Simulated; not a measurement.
# Screened interactions in ReI2 (1T sheet)

Aim: U, U′ and J for the Re t2g shell of ReI2 (1T sheet).

Program: an electronic-structure code. Level of theory: non-magnetic LDA, then constrained RPA, plane waves, PAW. Results are calculated unless marked as measured.

### 1. The starting structure

The cell holds 3 atoms: 1 Re and 2 I. Its edges and angles: a = 3.997 Å, b = 3.997 Å, c = 30.818 Å, α = 90.0°, β = 90.0°, γ = 120.0°. Vacuum lies along c.

The structure was relaxed with LDA. The structure was generated from a model, not taken from a measurement. The runs that relaxed it are not among those shown. The program's search for lower electronic states was switched off, so nothing shows that the state found is the lowest. Spin-orbit coupling is left out unless a step names it. The default PAW set here is soft_2. Its files were made with PBE. The Coulomb interaction is cut off across the vacuum.

### 2. LDA bands and orbital weights

This step: DFT, LDA, plane waves, PAW.

File input.yaml:

```yaml
crystal:
  lattice:
    - [0.0, 2.82620194, 2.82620194]
    - [2.82620194, -2.82620194, 0.0]
    - [17.79295725, 17.79295725, -17.79295725]
  atoms:
    - { symbol: Re, position: [0.0, 0.0, 0.3165189061] }
    - { symbol: I, position: [0.3333333333, 0.6666666667, 0.3606677924] }
    - { symbol: I, position: [0.6666666667, 0.3333333333, 0.2723700198] }
  periodic: [true, true, false]
kpoints:
  mp_grid: { grid: [6, 6, 1] }
  band_path:
    path:
      - [0.0, 0.0, 0.0]
      - [0.5, 0.0, 0.0]
      - [0.33333333, 0.33333333, 0.0]
      - [0.0, 0.0, 0.0]
    npoints: 10
hamiltonian:
  xc: lda
scf:
  occupations: { method: gaussian, width: 0.08 }
  n_extra_bands: 19
  max_iter: 150
  lower_state_search: "off"
output:
  eigenvalues: true
  forces: true
  stress: true
  fatbands: true
  write_density: true
  write_potential: true
  elf: true
  volumetric_format: npy
```

Command:

```bash
$ dft run input.yaml --threads 4 --pin off --max-ram 14745MiB --backend cpu --events-out ev --progress --plain --runs-dir out
```

Numbers of over 12 decimals in the logs are rounded to 6 here.

Output:

```text
scf.n_extra_bands = 19 over 25 filled bands (N_el = 49.0): the run solves 44 bands
Engine: dft, aarch64-unknown-linux-gnu
Pseudopotentials: kind: paw
Pseudopotential: Re, paw, valence charge 15, recommended cutoff 420 eV (normal), Re.paw
Pseudopotential: I, paw, valence charge 17, recommended cutoff 420 eV (normal), I.paw
Functional definition: SPW92
  exchange = slater_x
  correlation = pw_c
Crystal: 3 atoms, lattice volume = 426.359 Å³
Basis set: ecut = 420 eV, 8383 PW (Γ)
Bands: 44, of which v1, the nominal top of the filled ones, is band 25 counted from 1 (24 counted from 0)
Symmetry: 12 space group operations
Space group: P-3m1 (ITA 164), of the structure as read, at distance tolerance 7.5e-5 Å
k-points: 7 of 36
Non-local potential: Re, projectors of the file, l = 0: 3, l = 1: 2, l = 2: 2, l = 3: 1
Non-local potential: I, projectors of the file, l = 0: 2, l = 1: 2, l = 2: 2, l = 3: 2
PAW form: soft (Blöchl's): semilocal exchange-correlation on the pseudo side does not see the compensation charge
PAW frozen core: Re, regenerated for the run's functional, and the local potential with it (the file was generated under x = pbe(κ = 0.804, μ = 0.219515), c = pbe(β = 0.066725))
PAW frozen core: I, regenerated for the run's functional, and the local potential with it (the file was generated under x = pbe(κ = 0.804, μ = 0.219515), c = pbe(β = 0.066725))
PAW one-centre angular grid: Re, 590 points (default); XC on 64 Gauss nodes
PAW one-centre angular grid: I, 590 points (default); XC on 64 Gauss nodes
Initial density: superposition of atomic densities (neutral atoms: chi_scale 0, normalization atom), corrected by the library's trained network
Initial wavefunctions: pseudopotential atomic-orbital guess
Functional: x = slater, c = lda
SCF iter   1: F=—  HF=-25317.388425 eV  |F-HF|=—  |Δ(HF+E_count)|=         —  Δρ=8.15e-3  dr2=2.00e-1  ethr=1.77e-3  ⟨swp⟩=12.4  Hψ=2338  notcnv=0  defer=46
preconditioner: auto → LDOS  [insulator: Δε(μ)=0.114 eV  Ē_g=11.964 eV  σ=0.080 eV  W_gap=0.68  n_scr=48 (ndim 8)  ℏωp=8.2 eV  f_vac=0.784  D(μ)=2.59/eV (n_scr^D=10)  ε∞_Penn≈1.5  β→1.0]
SCF iter   2: F=—  HF=-25317.391921 eV  |F-HF|=—  |Δ(HF+E_count)|=   3.50e-3  Δρ=8.99e-3  dr2=2.20e-1  ethr=4.07e-4  ⟨swp⟩=3.3  Hψ=658  notcnv=0  defer=84
SCF iter   3: F=—  HF=-25317.333154 eV  |F-HF|=—  |Δ(HF+E_count)|=   5.88e-2  Δρ=7.86e-4  dr2=1.82e-3  ethr=4.07e-4  ⟨swp⟩=2.6  Hψ=376  notcnv=0  defer=84
SCF iter   4: F=—  HF=-25317.334137 eV  |F-HF|=—  |Δ(HF+E_count)|=   9.84e-4  Δρ=3.42e-4  dr2=9.07e-4  ethr=3.71e-6  ⟨swp⟩=3.1  Hψ=567  notcnv=0  defer=84
SCF iter   5: F=—  HF=-25317.333990 eV  |F-HF|=—  |Δ(HF+E_count)|=   1.47e-4  Δρ=1.73e-4  dr2=2.06e-4  ethr=1.85e-6  ⟨swp⟩=3.0  Hψ=475  notcnv=0  defer=84
SCF iter   6: F=—  HF=-25317.333970 eV  |F-HF|=—  |Δ(HF+E_count)|=   1.96e-5  Δρ=7.25e-5  dr2=5.14e-5  ethr=4.20e-7  ⟨swp⟩=2.3  Hψ=337  notcnv=0  defer=84
SCF iter   7: F=—  HF=-25317.334078 eV  |F-HF|=—  |Δ(HF+E_count)|=   1.08e-4  Δρ=2.71e-5  dr2=4.76e-6  ethr=1.05e-7  ⟨swp⟩=3.3  Hψ=510  notcnv=0  defer=84
SCF iter   8: F=—  HF=-25317.334080 eV  |F-HF|=—  |Δ(HF+E_count)|=   2.03e-6  Δρ=7.47e-6  dr2=2.02e-7  ethr=9.72e-9  ⟨swp⟩=3.9  Hψ=519  notcnv=0  defer=84
SCF iter   9: F=-25317.334081 eV  HF=-25317.334081 eV  |F-HF|=3.73e-9  |Δ(HF+E_count)|=   4.37e-7  Δρ=1.05e-6  dr2=6.18e-9  ethr=2.04e-10  ⟨swp⟩=33.3  Hψ=3816  notcnv=0
SCF 1 converged in 9 iterations: F = -25317.334081 eV  dr2 = 6.18e-9
  greatest PAW one-centre occupation: 1.000 electrons in one spin orbital (limit 2), on the I atom at site 2 (counted from 0), in its partial waves of l = 2
NSCF: frozen V_eff on 31 k-points
WARN: The output density's exchange-correlation potential varies sharply where the density is thin. Do not read a vacuum level from v_tot or v_xc, or from such a field of the output density. On a cell that repeats whose density bears no net charge and no dipole along the vacuum's axis use v_es (v_loc + v_h of the components); under efield.dipole_correction with no amplitude use v_es + v_field, which holds any externa [...]
SCF converged after 9 iterations
Free energy (F): -25317.334081 eV
Harris-Foulkes:  -25317.334081 eV  (|F-HF|=3.73e-9)
Internal energy: -25317.313055 eV  (E = F + TS)
E sigma→0 (E₀):  -25317.323568 eV
Entropy (-TS):   -0.021025 eV (-7.008 meV/atom)
Fermi energy:    -4.140519 eV
--- Per-component energies (eV) ---
  E_band       = -1652.511350
  E_kinetic    = 925.472194
  E_local      = -103173.053718  (includes V_loc(G=0)·N_el)
  E_nonlocal   = -112.077308
  E_hartree    = 51129.461310
  E_xc         = -654.839218
  E_vxc        = -561.488321  (∫ρ·V_xc dr)
  E_paw        = -17724.057259  (= ΣΔE_a)
  E_vpaw       = -990.294069  (= ΣTr[D̂ρ^β])
  E_aug_tail   = -0.000028  (compensation charges beyond the density's cutoff)
  E_ewald      = 44289.899467
  E_core_change = 1.881506  (= ΣΔE_core)
  E_smearing   = -0.021025  (= −TS)
  E_closure    = -0.000000  (closes the sum)
  Σ components = -25317.334081   (vs F -25317.334081, Δ=0.00e0)
--- Forces (eV/Å), atoms counted from 1 ---
  atom   1  Re     0.00000000     0.00000000    -0.00000000
  atom   2  I      0.00407256     0.00407256    -0.00407256
  atom   3  I     -0.00407256    -0.00407256     0.00407256
  max |Σ_I F_I| component: 1.73e-18 eV/Å
--- 2D stress c σ (N/m, compression-positive) ---
        0.000690      -0.000345       0.000345
       -0.000345       0.000690       0.000345
        0.000345       0.000345       0.000690
  P = ½ c Tr σ = 0.0010 N/m
--- Band table (eV; the first three rows and the last of 7) ---
  k-point 0: bands = [... 21 lower, -6.4440, -5.3516, -5.3516, -4.5848, -1.4458 (-1.4458°), -1.4458 (-1.4458°), -1.2622 (-1.2622°), -0.9717 (-0.9717°), ... 15 higher]
  k-point 1: bands = [... 21 lower, -6.5728, -5.2389, -4.6499, -4.0441, -2.6433, -1.8418, -0.5630 (-0.5632°), -0.2191 (-0.2204°), ... 15 higher]
  k-point 2: bands = [... 21 lower, -7.0698, -5.3645, -4.3574, -4.1282, -2.3199, -1.8375, -1.0410, 0.5372 (0.5371°), ... 15 higher]
  k-point 6: bands = [... 21 lower, -8.1711, -5.1262, -4.1177, -4.1177, -2.3417, -2.3417, 0.1689, 1.7297, ... 15 higher]
  ° read free of the cell's end (the report's vacuum.weakly_bound_levels)
  °? not known for the slab's own: over its row's bound_up_to_ev there, or no deeper under its free states than its continued_xc_part_ev in size
```

The job ended after 11 s (4 threads of Arm Neoverse V1, shared host; peak memory 0.81 GiB; 44 s of CPU time).

The electronic bands at the labelled points (eV, zero at the Fermi level):

| point | band 22 | band 23 | band 24 | band 25 | band 26 | band 27 | band 28 | band 29 |
| --- | --- | --- | --- | --- | --- | --- | --- | --- |
| Γ | -2.30 | -1.21 | -1.21 | -0.44 | 2.69 | 2.69 | 2.88 | 3.17 |
| halfway | -2.52 | -1.17 | -0.25 | 0.20 | 1.40 | 2.20 | 3.50 | 4.23 |
| M | -3.53 | -1.28 | -0.52 | -0.33 | 2.54 | 2.55 | 3.38 | 3.87 |
| halfway | -3.65 | -0.90 | -0.30 | -0.21 | 1.84 | 2.33 | 3.86 | 4.89 |
| K | -4.03 | -0.99 | 0.02 | 0.02 | 1.80 | 1.80 | 4.31 | 5.87 |
| halfway | -2.57 | -0.88 | -0.22 | 0.08 | 1.47 | 1.77 | 4.41 | 4.45 |
| Γ | -2.30 | -1.21 | -1.21 | -0.44 | 2.69 | 2.69 | 2.88 | 3.17 |

Of the projections kept (Re 5d, I 5p), the largest for each band there; the rest of the weight can lie on other orbitals:

| point | band 22 | band 23 | band 24 | band 25 | band 26 | band 27 | band 28 | band 29 |
| --- | --- | --- | --- | --- | --- | --- | --- | --- |
| Γ | I 5p 0.99 | Re 5d 0.96 | Re 5d 0.96 | Re 5d 0.72 | Re 5d 0.50 | Re 5d 0.50 | I 5p 0.08 | - |
| M | I 5p 0.98 | Re 5d 0.76 | Re 5d 0.89 | Re 5d 0.98 | Re 5d 0.53 | Re 5d 0.47 | Re 5d 0.24 | I 5p 0.01 |
| K | I 5p 0.72 | Re 5d 0.95 | Re 5d 0.82 | Re 5d 0.82 | Re 5d 0.56 | Re 5d 0.56 | I 5p 0.25 | Re 5d 0.05 |
| Γ | I 5p 0.99 | Re 5d 0.96 | Re 5d 0.96 | Re 5d 0.72 | Re 5d 0.50 | Re 5d 0.50 | I 5p 0.08 | - |

ELF in the ca plane at fractional y = 0.000, with atoms of Re within 0.2 Å of it. It is the smooth field of the valence electrons, not physical close to the nuclei.

Ten even steps from '0' (0.00) to '9' (0.71), each cell a mean:
```
00000000000000000012347989743210000000000000
00000000000000000123434787434321000000000000
00000000000000001356664343466653100000000000
00000000000000024788886434688887421000000000
00000000000000136899876323678998631000000000
00000000000000135899886323688998531000000000
00000000000000013567875333578765310000000000
00000000000000000234543454345432100000000000
00000000000000000012335999533210000000000000
00000000000000000012349959943210000000000000
```
Columns run along c (16.0 Å, from fractional 0.03 to 0.55 of the cell), rows up along a (4.0 Å). Atoms in or near the plane, at fractional coordinates: Re at (0.32, 0.00).

Electrostatic potential energy in the ca plane at fractional y = 0.000, with atoms of Re within 0.2 Å of it. With pseudopotentials it is smooth inside the atoms' cores, unlike the true potential.

Ten even steps from '0' (-38 eV) to '9' (0 eV), each cell a mean:
```
99999999999999999999971000069999999999999999
99999999999999999999985101489999999999999999
99999999999999999999888767888999999999999999
99999999999999999998888888888899999999999999
99999999999999999987778999877789999999999999
99999999999999999988778999877889999999999999
99999999999999999998888888888899999999999999
99999999999999999999987424789999999999999999
99999999999999999999972000279999999999999999
99999999999999999999960000069999999999999999
```
Columns run along c (16.0 Å, from fractional 0.03 to 0.55 of the cell; values clipped at the 3rd and 97th percentile), rows up along a (4.0 Å). Atoms in or near the plane, at fractional coordinates: Re at (0.32, 0.00).

### 3. Constrained RPA: Re t2g, bands v3 to v1, 6×6×1 mesh, medium accuracy

Constrained RPA screens the interaction with every transition except those inside the target bands, which a later many-body model would treat itself.

This step: constrained RPA on LDA, plane waves, PAW.

input.yaml, the sections that differ from step 2:

```yaml
kpoints:
  mp_grid: { grid: [6, 6, 1] }
output:
  crpa:
    kmesh: [6, 6, 1]
    target_bands: [v3, v1]
    projections: [{ species: Re, l: d, shell: 5, orbitals: [dxz, dyz, dxy] }]
  local_orbitals:
    kmesh: [12, 12, 1]
    orbitals: [{ species: Re, l: d, shell: 5, orbitals: [dxz, dyz, dxy] }]
    window: { bands: [v3, v1] }
    seedname: lo
# crystal, hamiltonian, scf: as in step 2
```

Output:

```text
[...]
Crystal: 3 atoms, lattice volume = 426.359 Å³
Basis set: ecut = 420 eV, 8383 PW (Γ)
Bands: 44, of which v1, the nominal top of the filled ones, is band 25 counted from 1 (24 counted from 0)
Symmetry: 12 space group operations
[...]
k-points: 7 of 36
[...]
SCF iter   1: F=—  HF=-25317.388532 eV  |F-HF|=—  |Δ(HF+E_count)|=         —  Δρ=8.15e-3  dr2=2.00e-1  ethr=1.77e-3  ⟨swp⟩=12.4  Hψ=2338  notcnv=0  defer=46
[...]
SCF iter   9: F=-25317.334081 eV  HF=-25317.334081 eV  |F-HF|=3.24e-9  |Δ(HF+E_count)|=   4.36e-7  Δρ=1.03e-6  dr2=6.65e-9  ethr=2.04e-10  ⟨swp⟩=22.7  Hψ=2455  notcnv=0
SCF 1 converged in 9 iterations: F = -25317.334081 eV  dr2 = 6.65e-9
[...]
NSCF: frozen V_eff on 22 k-points
[...]
cRPA screening: q 1/36
cRPA screening: q 2/36
cRPA screening: q 8/36 (q-point 3)
cRPA screening: q 14/36 (q-point 4)
cRPA screening: q 17/36 (q-point 8)
cRPA screening: q 23/36 (q-point 9)
cRPA screening: q 35/36 (q-point 15)
SCF converged after 9 iterations
Free energy (F): -25317.334081 eV
[...]
Internal energy: -25317.313055 eV  (E = F + TS)
E sigma→0 (E₀):  -25317.323568 eV
Entropy (-TS):   -0.021025 eV (-7.008 meV/atom)
Fermi energy:    -4.140519 eV
[...]
--- Band table (eV; the first three rows and the last of 7) ---
  k-point 0: bands = [... 21 lower, -6.4440, -5.3516, -5.3516, -4.5848, -1.4458, -1.4458, -1.2622, -0.9717, ... 15 higher]
  k-point 1: bands = [... 21 lower, -6.5728, -5.2389, -4.6499, -4.0441, -2.6433, -1.8418, -0.5630, -0.2191, ... 15 higher]
  k-point 2: bands = [... 21 lower, -7.0698, -5.3645, -4.3574, -4.1282, -2.3199, -1.8375, -1.0410, 0.5372, ... 15 higher]
  k-point 6: bands = [... 21 lower, -8.1711, -5.1262, -4.1177, -4.1177, -2.3417, -2.3417, 0.1689, 1.7297, ... 15 higher]
  the weakly bound empty levels are not read free of the cell's end (no_gap_told)
--- cRPA (band scheme, projected local orbitals): target bands 23..25 (1-based), 3 Wannier function(s), 6×6×1 mesh, 50 bands' worth read of 55 solved, ecut_chi 136.0 eV, v(q+G=0) probe_charge, pair densities all_electron ---
  bands read: the sum over 50 bands ends inside a degenerate multiplet in 1 slot, whose members it reads at an even weight; the widest, k=0: bands 50 to 51 (counted from 1) at 1/2 each
  χ-basis size per q: N_G = 1523..1548
  window electrons = 5.0000, filled by tetrahedron_uncorrected; constrained ε̄⁻¹(q = 0, 0) head = 0.572448; min gauge Gram eig = 0.6416
  Kanamori averages over each shell's own Wannier functions (sites counted from 0, functions from 1):
    Site 0, 5D, 3 of 5 d orbitals (Wannier functions 1, 2, 3; wannier90's mr 2, 3, 5):
      screened: U = 2.3593 eV, U' = 1.8576 eV, J = 0.2259 eV
      screened, to within: U = 7.1e-3 eV, U' = 7.1e-3 eV, J = 5.0e-4 eV
      bare: V = 9.7003 eV, V' = 8.9283 eV, J = 0.3463 eV
  Hermiticity witness max|P − P†| over intra, direct and exchange elements: 6.22e-15 eV (screened), 2.09e-17 eV (bare)
  Reality witness max|Im| over intra, direct and exchange elements: 5.80e-17 eV (screened), 5.91e-17 eV (bare)
```

Elapsed: 3.2 min, on 4 threads; peak memory 2.5 GiB; 12 min of CPU time.

This step gave:

- U: 2.359 eV
- U prime (inter-orbital): 1.858 eV
- J: 0.2259 eV
- bare V: 9.700 eV
- bare J: 0.3463 eV
- stated bound on U: 0.007051 eV
- U over bare V: 0.2432
- electrons in the window: 5.000
- head of the constrained inverse dielectric matrix: 0.5724
- least eigenvalue of the projection's overlap: 0.6416
- target functions: 3
- bands in the sums: 50
- r.m.s. miss of the model bands: 0.002256 eV
- width of the target bands: 1.476 eV
- weight of the projected orbitals in the window: 0.8362

On the Re t2g shell, screening brings the on-site interaction from 9.7 eV down to U = 2.36 eV.

Kanamori averages over each shell's functions. Crpa shells, by row:

| site | element | shell | orbitals | U (eV) | U' (eV) | J (eV) | bare V (eV) | bare V' (eV) | bare J (eV) | bound on U (eV) |
| --- | --- | --- | --- | --- | --- | --- | --- | --- | --- | --- |
| 1 | Re | 5D | 3 | 2.359 | 1.858 | 0.2259 | 9.7 | 8.928 | 0.3463 | 0.007051 |

Density-density elements U_iijj, eV. U matrix, by row:

| orbital | Re1 dxz | Re1 dyz | Re1 dxy |
| --- | --- | --- | --- |
| Re1 dxz | 2.359 | 1.858 | 1.858 |
| Re1 dyz | 1.858 | 2.359 | 1.858 |
| Re1 dxy | 1.858 | 1.858 | 2.359 |

Exchange elements U_ijji, eV. J matrix, by row:

| orbital | Re1 dxz | Re1 dyz | Re1 dxy |
| --- | --- | --- | --- |
| Re1 dxz | - | 0.226 | 0.226 |
| Re1 dyz | 0.226 | - | 0.226 |
| Re1 dxy | 0.226 | 0.226 | - |

Projected local orbitals of the target window. Electronic bands along the path, in eV, zero at the Fermi level; # counts the bands kept:

| point | #1 | #2 | #3 |
| --- | --- | --- | --- |
| Γ | -1.21 | -1.21 | -0.44 |
| halfway | -1.17 | -0.25 | 0.20 |
| M | -1.28 | -0.52 | -0.33 |
| halfway | -0.90 | -0.30 | -0.21 |
| K | -0.99 | 0.02 | 0.02 |
| halfway | -0.88 | -0.22 | 0.08 |
| Γ | -1.21 | -1.21 | -0.44 |

The same for Kohn-Sham, solved directly:

| point | #1 | #2 | #3 |
| --- | --- | --- | --- |
| Γ | -1.21 | -1.21 | -0.44 |
| M | -1.28 | -0.52 | -0.33 |
| K | -0.99 | 0.02 | 0.02 |
| Γ | -1.21 | -1.21 | -0.44 |

The first set of electronic bands as a text plot (rows in eV):

```
    0.2 |       ****                                  ***
    0.1 |           **                                   **
    0.0 |     **                        *******     **
    0.0 |                             ***      ***
   -0.1 |             **             ***          **       **
   -0.1 |   **                      **     **
   -0.2 |           ****           **             ****
   -0.3 |         **    **      ***
   -0.3 |                 ******   *         **              ***
   -0.4 | **    **                *            ***    ***
   -0.4 |*                **                                    *
   -0.5 |                   ******
   -0.6 |     **                                         **
   -0.6 |
   -0.7 |                                      ***
   -0.8 |
   -0.8 |                                    **   **
   -0.9 |   **                     **               **     **
   -0.9 |                         *  ***   **         *****
   -1.0 |                       **      ***                **
   -1.1 |   ****
   -1.1 | **    **             *                             ***
   -1.2 |*        ****                                          *
   -1.2 |             *********
         Γ                   M           K                      Γ
```

Onsite levels, by row:

| orbital | level less Fermi level (eV) |
| --- | --- |
| Re1 dxz | -0.4689 |
| Re1 dyz | -0.4689 |
| Re1 dxy | -0.4689 |

Largest distinct elements between sites. Hoppings, by row:

| from | to | cell | distance (Å) | t (eV) |
| --- | --- | --- | --- | --- |
| Re1 dxz | Re1 dxz | -1 -1 0 | 3.997 | -0.1581 |
| Re1 dxy | Re1 dxy | 0 2 0 | 7.994 | -0.1453 |
| Re1 dyz | Re1 dxz | 0 1 0 | 3.997 | 0.0928 |
| Re1 dyz | Re1 dxy | -1 1 0 | 6.923 | 0.0825 |
| Re1 dxy | Re1 dxy | -1 0 0 | 3.997 | 0.0597 |
| Re1 dxy | Re1 dyz | -1 0 0 | 3.997 | -0.0379 |
| Re1 dxy | Re1 dxz | -2 -2 0 | 7.994 | -0.0138 |
| Re1 dyz | Re1 dyz | 3 0 0 | 11.99 | -0.0133 |
| Re1 dxz | Re1 dxz | -2 -3 0 | 10.57 | -0.0101 |
| Re1 dxz | Re1 dxz | -4 -4 0 | 15.99 | -0.0084 |
| Re1 dyz | Re1 dxy | -3 -1 0 | 10.57 | -0.0084 |
| Re1 dxz | Re1 dyz | 3 1 0 | 10.57 | -0.0075 |

(Part 1 of 2 ends here.)

[Paths, hosts, dates, memory and timing lines, banners, echoed tables and standing remarks are left out of the program output.]

[Logs are printed without paths, hosts, clocks, repeated set-up lines and the standing remarks that a program may print on its own settings, such as how far it seeks lower states.]

[Runs of the session that timed out or met a known fault of the program may be left out.]

[Hosts, paths, dates, database ids (printed as entryN), source tags and the programs' standing remarks are cut or masked in the printed files.]
